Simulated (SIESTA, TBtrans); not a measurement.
# Green-function transport: 1 layer of Pb in Ca(111), on the host's in-plane sites, first of a series

How does the conductance change along a series of junctions, the first being 1 layer of Pb in Ca(111), on the host's in-plane sites? The current runs along the third cell vector; the first and last atoms are layers of the leads.

Program: SIESTA 5.4.2 and TBtrans 5.4.2. Level of theory: LDA, numerical atomic orbitals (SZP), PseudoDojo norm-conserving files converted to PSML; Green functions with half-infinite leads, in the first sound run; inputs show where later runs differ. Results are calculated unless marked as measured.

## Step 1: The starting structure

The cell holds 15 atoms: 14 Ca and 1 Pb. Its edges and angles: a = 3.903 Å, b = 3.903 Å, c = 47.029 Å, α = 90.0°, β = 90.0°, γ = 60.0°. Regions: left electrode layer, 3 atoms (3 Ca); scattering region, 9 atoms (8 Ca and 1 Pb); right electrode layer, 3 atoms (3 Ca). The structure's axis is c.

As a file:

```xyz
15
Lattice="3.9032 0.0000 0.0000 1.9516 3.3803 0.0000 0.0000 0.0000 47.0290" Properties=species:S:1:pos:R:3 pbc="T T T"
Ca    0.0000    0.0000    1.5935
Ca    1.9516    1.1268    4.7805
Ca    3.9032    2.2535    7.9674
Ca    0.0000    0.0000   11.1544
Ca    1.9516    1.1268   14.3414
Ca    3.9032    2.2535   17.5284
Pb    0.0000    0.0000   20.3275
Ca    1.9516    1.1268   23.1267
Ca    3.9032    2.2535   26.3137
Ca    0.0000    0.0000   29.5007
Ca    1.9516    1.1268   32.6876
Ca    3.9032    2.2535   35.8746
Ca    0.0000    0.0000   39.0616
Ca    1.9516    1.1268   42.2485
Ca    3.9032    2.2535   45.4355
```

## Step 2: One principal layer of the lead

The half-infinite leads enter through self-energies, which come from the Hamiltonian of one bulk principal layer. This run also gives the lead's Fermi level, to which the junction is matched.

Input file ELEC.fdf:

```
SystemLabel ELEC
NumberOfAtoms 3
NumberOfSpecies 2
%block ChemicalSpeciesLabel
  1 20 Ca
  2 82 Pb
%endblock ChemicalSpeciesLabel
LatticeConstant 1.0 Ang
%block LatticeVectors
  3.903229 0.000000 0.000000
  1.951615 3.380296 0.000000
  0.000000 0.000000 9.560920
%endblock LatticeVectors
AtomicCoordinatesFormat Ang
%block AtomicCoordinatesAndAtomicSpecies
  0.000000 0.000000 1.593487 1
  1.951615 1.126765 4.780460 1
  3.903229 2.253531 7.967434 1
%endblock AtomicCoordinatesAndAtomicSpecies
XC.Functional LDA
XC.Authors PW92
PAO.BasisSize SZP
PAO.EnergyShift 0.01 Ry
PAO.SplitNorm 0.15
Mesh.Cutoff 300 Ry
ElectronicTemperature 300 K
Spin non-polarized
MaxSCFIterations 200
SCF.MustConverge true
SCF.DM.Tolerance 0.0001
SCF.H.Tolerance 0.001 eV
SCF.Mixer.Method Pulay
SCF.Mixer.Weight 0.05
SCF.Mixer.History 10
WriteMullikenPop 1
%block kgrid.MonkhorstPack
  8 0 0 0.0
  0 8 0 0.0
  0 0 10 0.0
%endblock kgrid.MonkhorstPack
Diag.ParallelOverK true
TS.HS.Save true
```

Command:

```sh
$ OMP_NUM_THREADS=1 mpirun -n 2 siesta ELEC.fdf > s0.lead.out
```

Log:

```text
[set-up: chosen lines alone; mixer, timer, moment and ruler lines and repeats of a warning are left out throughout]
                           *  WELCOME TO SIESTA  *
reinit: Reading from file ELEC.fdf
reinit: System Label: ELEC
Semicore shell(s) with  8 electrons included in the valence for Ca
Semicore shell(s) with 10 electrons included in the valence for Pb
%block PAO.Basis                 # Define Basis set
# WARNING: This information might be incomplete!
Ca                    4                    # Species label, number of l-shells
 n=3   0   1                         # n, l, Nzeta
   3.202
   1.000
 n=4   0   1                         # n, l, Nzeta
   8.345
   1.000
 n=3   1   1                         # n, l, Nzeta
   3.640
   1.000
 n=4   1   1                         # n, l, Nzeta
   8.345
   1.000
Pb                    4                    # Species label, number of l-shells
 n=6   0   1                         # n, l, Nzeta
   5.447
   1.000
 n=6   1   1                         # n, l, Nzeta
   7.550
   1.000
 n=5   2   1                         # n, l, Nzeta
   3.677
   1.000
 n=6   2   1                         # n, l, Nzeta
   7.550
   1.000
%endblock PAO.Basis
siesta: System type = bulk
initatomlists: Number of atoms, orbitals, and projectors:      3    24    54
redata: Spin configuration                          = none
redata: Mesh Cutoff                                 =   300.0000 Ry
redata: Max. number of SCF Iter                     =      200
Total number of electrons:    30.000000
siesta: k-grid: Number of k-points = 360
Attempting to read DM from file... Failed...
InitMesh: MESH = 36 x 36 x 100 = 129600
InitMesh: Mesh cutoff (required, used) =   300.000   302.345 Ry
[...]
iscf     Eharris(eV)        E_KS(eV)     FreeEng(eV)     dDmax    Ef(eV) dHmax(eV)
   scf:    1    -3146.721772    -3152.618236    -3152.623432  1.285823 -2.985335  2.242818
   scf:    2    -3152.654141    -3152.636245    -3152.641432  0.004053 -2.992792  2.104197
   scf:    3    -3152.866672    -3152.762892    -3152.767951  0.058327 -3.100732  0.025229
   scf:    4    -3152.759540    -3152.761366    -3152.766409  0.006793 -3.115922  0.233852
   scf:    5    -3152.764186    -3152.762894    -3152.767950  0.005959 -3.107173  0.016424
   scf:    6    -3152.762906    -3152.762901    -3152.767957  0.000418 -3.106577  0.001143
mix: Pulay -- inversion failed, > SVD [rank/size] 3 / 5
   scf:    7    -3152.762900    -3152.762900    -3152.767957  0.000031 -3.106529  0.000009
SCF Convergence by DM+H criterion
max |DM_out - DM_in|         :     0.0000311721
max |H_out - H_in|      (eV) :     0.0000086096
SCF cycle converged after 7 iterations
[...]
siesta: E_KS(eV) =            -3152.7629
[...]
Max    0.000016    constrained
[...]
siesta: Final energy (eV):
siesta:  Band Struct. =    -803.572202
siesta:       Kinetic =    1055.927965
siesta:       Hartree =     788.622691
siesta:         Edftu =       0.000000
siesta:       Eso     =       0.000000
siesta:    Ext. field =       0.000000
siesta:         Exch. =    -525.482572
siesta:         Corr. =     -58.960347
siesta:     Bulk bias =       0.000000
siesta:   Exch.-corr. =    -584.442919
siesta:  Ion-electron =   -2882.996843
siesta:       Ion-ion =   -1529.873794
siesta:       Ekinion =       0.000000
siesta: D3 dispersion =       0.000000
siesta:         Total =   -3152.762900
siesta:         Fermi =      -3.106529
[...]
WARNING: BASIS_ENTHALPY and BASIS_HARRIS_ENTHALPY files are deprecated. They will be removed in future releases.
[...]
Mulliken Atomic Populations:
Atom #   charge [q] valence [e]  Species
     1     0.000001    9.999999  Ca
     2    -0.000002   10.000002  Ca
     3     0.000001    9.999999  Ca
--------------------
 Total     0.000000
[...]
Job completed
Job completed
```

It took 3.5 s on 2 MPI ranks of Arm Neoverse V1, shared host; peak memory 0.36 GiB.

This step gave:

```yaml
free_energy: -3152.7680 eV
fermi_energy: -3.107 eV
orbitals: 24
largest_coupling_past_the_next_principal_layer: 0 eV
```

SIESTA lists orbital radii in bohr. The longest on the lead's atoms, 8.35 bohr, is 4.42 Å, so two such orbitals overlap up to 8.83 Å; the nearest atoms of layers two apart are 12.95 Å apart. The projectors of the pseudopotentials let the Hamiltonian reach a little farther than the overlap.

The open system couples each principal layer to its neighbours alone. The stored Hamiltonian has no element past the next layer.

## Step 3: The junction at zero bias, 15 atoms, case layers 1

This step: LDA, numerical atomic orbitals (SZP), PseudoDojo norm-conserving files converted to PSML; periodic run of the junction (SIESTA 5.4.2).

The junction runs as a periodic cell, and its Hamiltonian is saved for the transmission.

Input file DEV.fdf:

```
SystemLabel DEV
NumberOfAtoms 15
NumberOfSpecies 2
%block ChemicalSpeciesLabel
  1 20 Ca
  2 82 Pb
%endblock ChemicalSpeciesLabel
LatticeConstant 1.0 Ang
%block LatticeVectors
  3.903229 0.000000 0.000000
  1.951615 3.380296 0.000000
  0.000000 0.000000 47.029006
%endblock LatticeVectors
AtomicCoordinatesFormat Ang
%block AtomicCoordinatesAndAtomicSpecies
  0.000000 0.000000 1.593487 1
  1.951615 1.126765 4.780460 1
  3.903229 2.253531 7.967434 1
  0.000000 0.000000 11.154407 1
  1.951615 1.126765 14.341381 1
  3.903229 2.253531 17.528354 1
  0.000000 0.000000 20.327530 2
  1.951615 1.126765 23.126705 1
  3.903229 2.253531 26.313678 1
  0.000000 0.000000 29.500652 1
  1.951615 1.126765 32.687625 1
  3.903229 2.253531 35.874599 1
  0.000000 0.000000 39.061572 1
  1.951615 1.126765 42.248546 1
  3.903229 2.253531 45.435519 1
%endblock AtomicCoordinatesAndAtomicSpecies
XC.Functional LDA
XC.Authors PW92
PAO.BasisSize SZP
PAO.EnergyShift 0.01 Ry
PAO.SplitNorm 0.15
Mesh.Cutoff 300 Ry
ElectronicTemperature 300 K
Spin non-polarized
MaxSCFIterations 200
SCF.MustConverge true
SCF.DM.Tolerance 0.0001
SCF.H.Tolerance 0.001 eV
SCF.Mixer.Method Pulay
SCF.Mixer.Weight 0.05
SCF.Mixer.History 10
WriteMullikenPop 1
%block kgrid.MonkhorstPack
  8 0 0 0.0
  0 8 0 0.0
  0 0 2 0.0
%endblock kgrid.MonkhorstPack
%block TS.Elecs
  Left
  Right
%endblock TS.Elecs
%block TS.Elec.Left
  HS ELEC.TSHS
  chemical-potential Left
  semi-inf-direction -A3
  electrode-position 1
  bulk true
  Eta 0.0001 eV
  Out-of-core true
  tbt.Out-of-core false
%endblock TS.Elec.Left
%block TS.Elec.Right
  HS ELEC.TSHS
  chemical-potential Right
  semi-inf-direction +A3
  electrode-position end -1
  bulk true
  Eta 0.0001 eV
  Out-of-core true
  tbt.Out-of-core false
%endblock TS.Elec.Right
%block TS.ChemPots
  Left
  Right
%endblock TS.ChemPots
%block TS.ChemPot.Left
  mu V/2
  contour.eq
    begin
      C-Left
      T-Left
    end
%endblock TS.ChemPot.Left
%block TS.Contour.C-Left
  part circle
  from -70.0 eV + V/2 to -10 kT + V/2
  points 40
  method g-legendre
%endblock TS.Contour.C-Left
%block TS.Contour.T-Left
  part tail
  from prev to inf
  points 10
  method g-fermi
%endblock TS.Contour.T-Left
%block TS.ChemPot.Right
  mu -V/2
  contour.eq
    begin
      C-Right
      T-Right
    end
%endblock TS.ChemPot.Right
%block TS.Contour.C-Right
  part circle
  from -70.0 eV - V/2 to -10 kT - V/2
  points 40
  method g-legendre
%endblock TS.Contour.C-Right
%block TS.Contour.T-Right
  part tail
  from prev to inf
  points 10
  method g-fermi
%endblock TS.Contour.T-Right
TS.Elecs.Neglect.Principal true
TS.Contours.Eq.Pole 2.5 eV
%block TS.Contours.nEq
  neq
%endblock TS.Contours.nEq
%block TS.Contour.nEq.neq
  part line
  from -|V|/2 - 5 kT to |V|/2 + 5 kT
  delta 0.02 eV
  method mid-rule
%endblock TS.Contour.nEq.neq
Diag.ParallelOverK true
SaveElectrostaticPotential true
DM.UseSaveDM true
SolutionMethod diagon
TS.HS.Save true
```

Command:

```sh
$ OMP_NUM_THREADS=1 mpirun -n 2 siesta DEV.fdf > s0.scf0.out
```

Log:

```text
[set-up: chosen lines alone; mixer, timer, moment and ruler lines and repeats of a warning are left out throughout]
                           *  WELCOME TO SIESTA  *
reinit: Reading from file DEV.fdf
reinit: System Label: DEV
Semicore shell(s) with  8 electrons included in the valence for Ca
Semicore shell(s) with 10 electrons included in the valence for Pb
# WARNING: This information might be incomplete!
siesta: System type = bulk
initatomlists: Number of atoms, orbitals, and projectors:     15   126   270
redata: Spin configuration                          = none
redata: Mesh Cutoff                                 =   300.0000 Ry
redata: Max. number of SCF Iter                     =      200
Total number of electrons:   154.000000
siesta: k-grid: Number of k-points = 77
Attempting to read DM from file... Failed...
InitMesh: MESH = 36 x 36 x 500 = 648000
InitMesh: Mesh cutoff (required, used) =   300.000   312.400 Ry
[...]
iscf     Eharris(eV)        E_KS(eV)     FreeEng(eV)     dDmax    Ef(eV) dHmax(eV)
   scf:    1   -16590.549544   -16621.198669   -16621.222541  1.466941 -3.026504 14.598611
   scf:    2   -16418.083528   -16561.447365   -16561.470696  0.137828 -3.020661 65.218201
   scf:    3   -16613.338401   -16622.938075   -16622.962165  0.086569 -3.041102  7.768836
   scf:    4   -16623.619639   -16623.420626   -16623.444337  0.015350 -3.047682  3.082870
   scf:    5   -16623.804011   -16623.711592   -16623.735166  0.051129 -3.068607  3.513647
   scf:    6   -16624.110622   -16623.962216   -16623.986776  0.029923 -3.091754  1.712188
   scf:    7   -16615.757620   -16621.377763   -16621.402863  0.085900 -3.132627 17.200868
   scf:    8   -16622.210148   -16621.803516   -16621.829141  0.009848 -3.131673 15.840852
   scf:    9   -16584.331557   -16606.533240   -16606.558848  0.161071 -3.138789 42.890092
   scf:   10   -16622.461635   -16615.212527   -16615.236745  0.067119 -3.147711 30.507992
   scf:   11   -16624.017420   -16620.073978   -16620.098489  0.075005 -3.139998 20.615911
   scf:   12   -16621.762699   -16623.990485   -16624.013698  0.102083 -3.148453  4.712869
   scf:   13   -16624.193292   -16624.208550   -16624.232620  0.023950 -3.150945  0.220309
   scf:   14   -16624.195908   -16624.205998   -16624.229530  0.006394 -3.151520  0.707433
   scf:   15   -16624.195378   -16624.201204   -16624.224640  0.001479 -3.151679  1.014103
   scf:   16   -16624.197116   -16624.199211   -16624.222612  0.000352 -3.151720  1.113333
   scf:   17   -16624.198402   -16624.198809   -16624.222198  0.000107 -3.151806  1.130243
   scf:   18   -16624.213265   -16624.209949   -16624.233608  0.005959 -3.152766  0.202863
   scf:   19   -16624.210252   -16624.210247   -16624.233974  0.000777 -3.152784  0.028970
   scf:   20   -16624.209621   -16624.210041   -16624.233823  0.000504 -3.152935  0.124049
   scf:   21   -16624.208247   -16624.209788   -16624.233431  0.001562 -3.153003  0.244167
   scf:   22   -16624.210069   -16624.210237   -16624.233985  0.001057 -3.153226  0.018428
   scf:   23   -16624.210248   -16624.210249   -16624.233985  0.000412 -3.153329  0.025309
   scf:   24   -16624.210241   -16624.210246   -16624.233990  0.000205 -3.153455  0.012405
   scf:   25   -16624.210238   -16624.210243   -16624.233991  0.000050 -3.153490  0.001566
   scf:   26   -16624.210238   -16624.210241   -16624.233992  0.000256 -3.153564  0.004187
   scf:   27   -16624.210228   -16624.210234   -16624.233992  0.000083 -3.153610  0.002128
   scf:   28   -16624.210235   -16624.210235   -16624.233992  0.000018 -3.153612  0.000348
SCF Convergence by DM+H criterion
max |DM_out - DM_in|         :     0.0000177841
max |H_out - H_in|      (eV) :     0.0003475150
SCF cycle converged after 28 iterations
[...]
siesta: E_KS(eV) =           -16624.2102
[...]
Max    0.523414    constrained
[...]
siesta: Final energy (eV):
siesta:  Band Struct. =   -3988.294376
siesta:       Kinetic =    5857.103818
siesta:       Hartree =    5029.303926
siesta:         Edftu =       0.000000
siesta:       Eso     =       0.000000
siesta:    Ext. field =       0.000000
siesta:         Exch. =   -2942.114940
siesta:         Corr. =    -321.430408
siesta:     Bulk bias =       0.000000
siesta:   Exch.-corr. =   -3263.545348
siesta:  Ion-electron =  -17011.882096
siesta:       Ion-ion =   -7235.190534
siesta:       Ekinion =       0.000000
siesta: D3 dispersion =       0.000000
siesta:         Total =  -16624.210235
siesta:         Fermi =      -3.153612
siesta: Atomic forces (eV/Ang):
siesta:      1    0.000000   -0.000000   -0.011343
siesta:      2   -0.000000    0.000000   -0.002282
siesta:      3    0.000000   -0.000000   -0.009976
siesta:      4    0.000000   -0.000000    0.027993
siesta:      5   -0.000000    0.000000   -0.008803
siesta:      6    0.000000   -0.000000    0.523077
siesta:      7   -0.000000   -0.000000   -0.000547
siesta:      8   -0.000000    0.000000   -0.523414
siesta:      9    0.000000   -0.000000    0.009065
siesta:     10   -0.000000    0.000000   -0.028450
siesta:     11   -0.000000    0.000000    0.009789
siesta:     12    0.000000   -0.000000    0.002225
siesta:     13   -0.000000    0.000000    0.011242
siesta:     14   -0.000000    0.000000   -0.035296
siesta:     15    0.000000   -0.000000    0.035579
siesta: ----------------------------------------
siesta:    Tot    0.000001    0.000000   -0.001142
[...]
WARNING: BASIS_ENTHALPY and BASIS_HARRIS_ENTHALPY files are deprecated. They will be removed in future releases.
[...]
Mulliken Atomic Populations:
Atom #   charge [q] valence [e]  Species
     1    -0.000531   10.000531  Ca
     2     0.001172    9.998828  Ca
     3     0.000157    9.999843  Ca
     4    -0.005388   10.005388  Ca
     5     0.037802    9.962198  Ca
     6     0.086135    9.913865  Ca
     7    -0.238252   14.238252  Pb
     8     0.086142    9.913858  Ca
     9     0.037807    9.962193  Ca
    10    -0.005389   10.005389  Ca
    11     0.000159    9.999841  Ca
    12     0.001170    9.998830  Ca
    13    -0.000533   10.000533  Ca
    14    -0.000225   10.000225  Ca
    15    -0.000226   10.000226  Ca
--------------------
 Total    -0.000000
[...]
Job completed
Job completed
```

It took 33 s on 2 MPI ranks; peak memory 0.55 GiB.

This step gave:

- free energy: -16624.2340 eV
- Fermi energy: -3.154 eV
- orbitals: 126
- lead step: -0.006967 eV

This run is periodic; the leads' self-energies come in only at the next step. Counted from each run's Fermi level, the end layer's on-site energies lie 0.0070 eV from those of the bulk electrode, a small step on average.

[end of part 1 of 4]

[Logs are printed without paths, hosts, clocks, repeated set-up lines and the standing remarks that a program may print on its own settings, such as how far it seeks lower states.]

[Hosts, paths, dates, database ids (printed as entryN), source tags and the programs' standing remarks are cut or masked in the printed files.]

[The hand estimate by Mott's formula is printed only where it lies within 25 % of the full integral.]
